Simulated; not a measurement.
# Simulated STM of Rh(111)-c(4x2)-Bi surface alloy, part 3 of 3

Aim: Tersoff-Hamann images and vacuum spectra of Rh(111)-c(4x2)-Bi surface alloy.

Plane-wave DFT, LDA, built-in PAW (the session's first sound run).

So far, work function, upper face (eV): step 2 (relaxation) 4.62; step 3 (band densities for the images) 4.61.

## 4. A changed input

Level of this step: plane-wave DFT, LDA, built-in PAW; Tersoff-Hamann images.

A run with a changed input: it repeats the earlier run that gave the images with kpoints.mp_grid.grid from [12, 14, 1] to [3, 4, 1]; its output block differs too.

Contents of input.yaml:

```yaml
crystal:
  lattice:
    - [5.374011537, 0.0, 0.0]
    - [0.0, 4.6540305113, 0.0]
    - [0.0, 0.0, 23.9777930688]
  atoms:
    - { symbol: Rh, position: [0.0, 0.0, 0.3544946766] }
    - { symbol: Rh, position: [0.25, 0.5, 0.3544946766] }
    - { symbol: Rh, position: [0.5, 0.0, 0.3544946766] }
    - { symbol: Rh, position: [0.75, 0.5, 0.3544946766] }
    - { symbol: Rh, position: [0.0, 0.66666667, 0.4459931317] }
    - { symbol: Rh, position: [0.25, 0.16666667, 0.4459931317] }
    - { symbol: Rh, position: [0.5, 0.66666667, 0.4459931317] }
    - { symbol: Rh, position: [0.75, 0.16666667, 0.4459931317] }
    - { symbol: Rh, position: [-0.0017335505, 0.3318351779, 0.534047006] }
    - { symbol: Rh, position: [0.25, 0.8347986802, 0.5337309264] }
    - { symbol: Rh, position: [0.5017335505, 0.3318351779, 0.534047006] }
    - { symbol: Rh, position: [0.75, 0.8293925204, 0.5350503928] }
    - { symbol: Rh, position: [0.0091207282, 0.0016048844, 0.6226993325] }
    - { symbol: Rh, position: [0.25, 0.5060869332, 0.6233084046] }
    - { symbol: Rh, position: [0.4908792718, 0.0016048844, 0.6226993325] }
    - { symbol: Bi, position: [0.75, 0.503055588, 0.6491646556] }
kpoints:
  mp_grid: { grid: [3, 4, 1] }
hamiltonian:
  xc: lda
scf:
  occupations: { method: fermi_dirac, width: 0.05 }
  convergence: { dr2_threshold: 1.0e-09 }
  n_extra_bands: 31
efield:
  axis: 3
  dipole_correction: true
  ramp_position: 0.97
  ramp_width: 0.06
output:
  band_densities: [{ e_range: [-0.4, 0] }, { e_range: [0, 0.4] }]
  write_potential: true
  write_density: true
  volumetric_format: npy
```

Command:

```bash
dft run input.yaml --threads 4 --pin off --max-ram 6144MiB --backend cpu --events-out ev --progress --plain --runs-dir out
```

Numbers of over 12 decimals in the logs are rounded to 6 here.

Log:

```text
[...]
Crystal: 16 atoms, lattice volume = 599.704 Å³
Basis set: ecut = 420 eV, 11667 PW (Γ)
Bands: 166, of which v1, the nominal top of the filled ones, is band 135 counted from 1 (134 counted from 0)
Symmetry: 2 space group operations
[...]
k-points: 6 of 12 (time reversal used)
[...]
SCF iter   1: F=—  HF=-106259.153992 eV  |F-HF|=—  |Δ(HF+E_count)|=         —  Δρ=1.72e-2  dr2=2.12e1  ethr=1.77e-3  p=0.184 e·Å  D=5.54e-2 V/Å  ΔV_dip=-1.33 eV  dr2_dipole=8.94e0  V_vac-E_F(+/−)=4.03/5.36 eV  ⟨swp⟩=9.0  Hψ=4897  notcnv=0  defer=31
[...]
SCF iter  13: F=-106258.865094 eV  HF=-106258.865094 eV  |F-HF|=1.25e-9  |Δ(HF+E_count)|=  3.64e-10  Δρ=1.83e-7  dr2=2.91e-10  ethr=1.00e-12  p=0.118 e·Å  D=3.57e-2 V/Å  ΔV_dip=-0.86 eV  dr2_dipole=5.10e-12  V_vac-E_F(+/−)=4.63/5.48 eV  ⟨swp⟩=16.7  Hψ=3760  notcnv=0
SCF 1 converged in 13 iterations: F = -106258.865094 eV  dr2 = 2.91e-10
[...]
SCF converged after 13 iterations
Free energy (F): -106258.865094 eV
[...]
Internal energy: -106258.651942 eV  (E = F + TS)
E sigma→0 (E₀):  -106258.758518 eV
Entropy (-TS):   -0.213152 eV (-13.322 meV/atom)
Fermi energy:    5.100575 eV
Dipole field:    D = 0.035684 V/Å  (p = 0.118262 e·Å, saw-weighted, corrected)
Work function:   Φ+ = 4.6290 eV   Φ− = 5.4847 eV
[...]
--- Band table (eV; the first three rows and the last of 6) ---
  k-point 0: bands = [... 131 lower, 4.9265, 5.0551, 5.2582, 5.3292, 5.4247, 5.5420, 5.6140, 5.6863, ... 27 higher]
  k-point 1: bands = [... 131 lower, 4.9942, 5.0437, 5.0699, 5.1401, 5.2969, 5.3324, 5.3410, 5.4920, ... 27 higher]
  k-point 2: bands = [... 131 lower, 5.0832, 5.1428, 5.1738, 5.2813, 5.4641, 5.5602, 5.6803, 5.6992, ... 27 higher]
  k-point 5: bands = [... 131 lower, 4.8242, 4.9368, 5.0119, 5.1072, 5.1352, 5.1688, 5.2739, 5.3056, ... 27 higher]
--- Band densities, each state counted as filled ---
  window                                       electrons  max residual (eV)  cut levels
  e_range: [-0.4, 0]                            9.500000             2.9e-6           0
  e_range: [0, 0.4]                            10.500000             1.7e-5           0
```

Elapsed: 23 s, on 4 threads of Arm Neoverse V2, shared host; peak memory 2.2 GiB; 92 s of CPU time.

```
                                    quantity  this run  earlier run  difference
              work function, upper face (eV)     4.629        4.608       0.021
              work function, lower face (eV)     5.485        5.531      -0.047
               dipole along the normal (e·Å)    0.1183       0.1276     -0.0093
              decay constant at -0.4 V (Å⁻¹)     1.217        1.219     -0.0023
corrugation at -0.4 V, setpoint from 3 Å (Å)    0.5351       0.5021       0.033
              decay constant at +0.4 V (Å⁻¹)     1.219        1.207       0.012
corrugation at +0.4 V, setpoint from 3 Å (Å)    0.4727       0.6820       -0.21
```

What moves beyond 0.01 in its unit (for the dipole 0.5 % and 5e-5 e·Å, for corrugations under 0.1 Å a tenth of their size): corrugation at +0.4 V, setpoint from 3 Å (-0.209 Å), dipole along the normal (-0.00934 e·Å), work function, lower face (-0.0468 eV), corrugation at -0.4 V, setpoint from 3 Å (+0.0329 Å) and work function, upper face (+0.0208 eV), among others.

The change shows in the results, which are not taken further.

## 5. A changed input

Another changed input: it repeats the earlier run that gave the images with efield.dipole_correction from true to false, efield.amplitude to 0.1 and efield.ramp_width from 0.06 to 0.04; its output block differs too.

input.yaml, as its differences from that of step 4:

```diff
@@ -23,3 +23,3 @@
 kpoints:
-  mp_grid: { grid: [3, 4, 1] }
+  mp_grid: { grid: [12, 14, 1] }
 hamiltonian:
@@ -32,5 +32,6 @@
   axis: 3
-  dipole_correction: true
+  dipole_correction: false
   ramp_position: 0.97
-  ramp_width: 0.06
+  ramp_width: 0.04
+  amplitude: 0.1
 output:
```

Log:

```text
[...]
Crystal: 16 atoms, lattice volume = 599.704 Å³
Basis set: ecut = 420 eV, 11667 PW (Γ)
Bands: 166, of which v1, the nominal top of the filled ones, is band 135 counted from 1 (134 counted from 0)
Symmetry: 2 space group operations
[...]
k-points: 56 of 168 (time reversal used)
[...]
SCF iter   1: F=—  HF=-106260.152234 eV  |F-HF|=—  |Δ(HF+E_count)|=         —  Δρ=3.62e-2  dr2=1.18e2  ethr=1.77e-3  p=0.184 e·Å  V_vac-E_F(+/−)=5.75/3.60 eV  ⟨swp⟩=8.8  Hψ=44455  notcnv=0  defer=375
[...]
SCF iter  13: F=-106258.998476 eV  HF=-106258.998476 eV  |F-HF|=2.91e-10  |Δ(HF+E_count)|=   5.11e-9  Δρ=1.26e-7  dr2=1.14e-10  ethr=1.00e-12  p=0.457 e·Å  V_vac-E_F(+/−)=5.99/3.96 eV  ⟨swp⟩=16.8  Hψ=32740  notcnv=0
SCF 1 converged in 13 iterations: F = -106258.998476 eV  dr2 = 1.14e-10
[...]
SCF converged after 13 iterations
Free energy (F): -106258.998476 eV
[...]
Internal energy: -106258.797324 eV  (E = F + TS)
E sigma→0 (E₀):  -106258.897900 eV
Entropy (-TS):   -0.201151 eV (-12.572 meV/atom)
Fermi energy:    5.103447 eV
Dipole field:    D = 0.137964 V/Å  (p = 0.457235 e·Å, saw-weighted)
Work function:   not extracted (applied field tilts the vacuum); planar V_es + V_field profile in the machine report
[...]
--- Band table (eV; the first three rows and the last of 56) ---
  k-point 0: bands = [... 131 lower, 4.9102, 5.0506, 5.2400, 5.3216, 5.4023, 5.5326, 5.5889, 5.6514, ... 27 higher]
  k-point 1: bands = [... 131 lower, 4.9077, 5.0136, 5.1483, 5.2470, 5.3862, 5.3964, 5.5689, 5.6235, ... 27 higher]
  k-point 2: bands = [... 131 lower, 4.9075, 4.9194, 5.1695, 5.2643, 5.3543, 5.4002, 5.4835, 5.4914, ... 27 higher]
  k-point 55: bands = [... 131 lower, 4.8558, 4.9424, 5.0525, 5.1295, 5.1711, 5.2347, 5.3439, 5.3450, ... 27 higher]
--- Band densities, each state counted as filled ---
  window                                       electrons  max residual (eV)  cut levels
  e_range: [-0.4, 0]                            8.797619             4.3e-6           0
  e_range: [0, 0.4]                            10.630952             2.1e-5           0
```

Run time: 4.1 min. Hardware: 4 threads; peak memory 5.9 GiB.

```
                                    quantity  this run  earlier run  difference
               dipole along the normal (e·Å)    0.4572       0.1276        0.33
              decay constant at -0.4 V (Å⁻¹)     1.306        1.219       0.087
corrugation at -0.4 V, setpoint from 3 Å (Å)    0.4867       0.5021      -0.015
              decay constant at +0.4 V (Å⁻¹)     1.294        1.207       0.087
corrugation at +0.4 V, setpoint from 3 Å (Å)    0.6592       0.6820      -0.023
```

The applied field differs between the two, so the dipoles differ in any case.

With the dipole correction off, the periodic images add a field of their own to the typed one.

Besides the dipole, what moves beyond 0.01 in its unit (for the dipole 0.5 % and 5e-5 e·Å, for corrugations under 0.1 Å a tenth of their size): decay constant at +0.4 V (+0.0871 Å⁻¹), decay constant at -0.4 V (+0.0866 Å⁻¹), corrugation at +0.4 V, setpoint from 3 Å (-0.0228 Å) and corrugation at -0.4 V, setpoint from 3 Å (-0.0154 Å).

These numbers are not those of the isolated slab.

## 6. Summary of results

```yaml
work_function: 4.61 eV
filled_states_sample_bias_minus_0p05_v_setpoint_the_mean_density_at_3_a: corrugation 1.0 Å, highest over Bi
filled_states_sample_bias_minus_0p05_v_setpoint_the_mean_density_at_5_a: corrugation 0.62 Å, highest over Bi
filled_states_sample_bias_minus_0p4_v_setpoint_the_mean_density_at_3_a: corrugation 0.50 Å, highest over Bi
filled_states_sample_bias_minus_0p4_v_setpoint_the_mean_density_at_5_a: corrugation 0.22 Å, highest over Bi
filled_states_sample_bias_minus_1p2_v_setpoint_the_mean_density_at_3_a: corrugation 0.43 Å, highest over Bi
filled_states_sample_bias_minus_1p2_v_setpoint_the_mean_density_at_5_a: corrugation 0.20 Å, highest over Bi
empty_states_sample_bias_plus_0p05_v_setpoint_the_mean_density_at_3_a: corrugation 0.64 Å, highest over Bi
empty_states_sample_bias_plus_0p05_v_setpoint_the_mean_density_at_5_a: corrugation 0.30 Å, highest over Bi
empty_states_sample_bias_plus_0p4_v_setpoint_the_mean_density_at_3_a: corrugation 0.68 Å, highest over Bi
empty_states_sample_bias_plus_0p4_v_setpoint_the_mean_density_at_5_a: corrugation 0.33 Å, highest over Bi
empty_states_sample_bias_plus_1p2_v_setpoint_the_mean_density_at_3_a: corrugation 0.53 Å, highest over Bi
empty_states_sample_bias_plus_1p2_v_setpoint_the_mean_density_at_5_a: corrugation 0.20 Å, highest over Bi
```

**Reading.** The bright spots lie over Bi in the filled states and over Bi in the empty states, with corrugations from 0.20 to 1.0 Å. Between 3 and 5 Å the density falls as exp(−2κz) with κ from 1.09 to 1.26 Å⁻¹, so the current drops by a factor of 8.8 to 12 per ångström. Windows of 0.1 eV or less hold few states of the mesh, so their images are sensitive to sampling. The Tersoff-Hamann model takes an s-wave tip and leaves out forces between tip and sample. The in-plane cell was held at the value typed in, not relaxed. Spin-orbit coupling is left out, which matters for the bands of elements this heavy.

[Logs are printed without paths, hosts, clocks, repeated set-up lines and the standing remarks that a program may print on its own settings, such as how far it seeks lower states.]

[Hosts, paths, dates, database ids (printed as entryN), source tags and the programs' standing remarks are cut or masked in the printed files.]
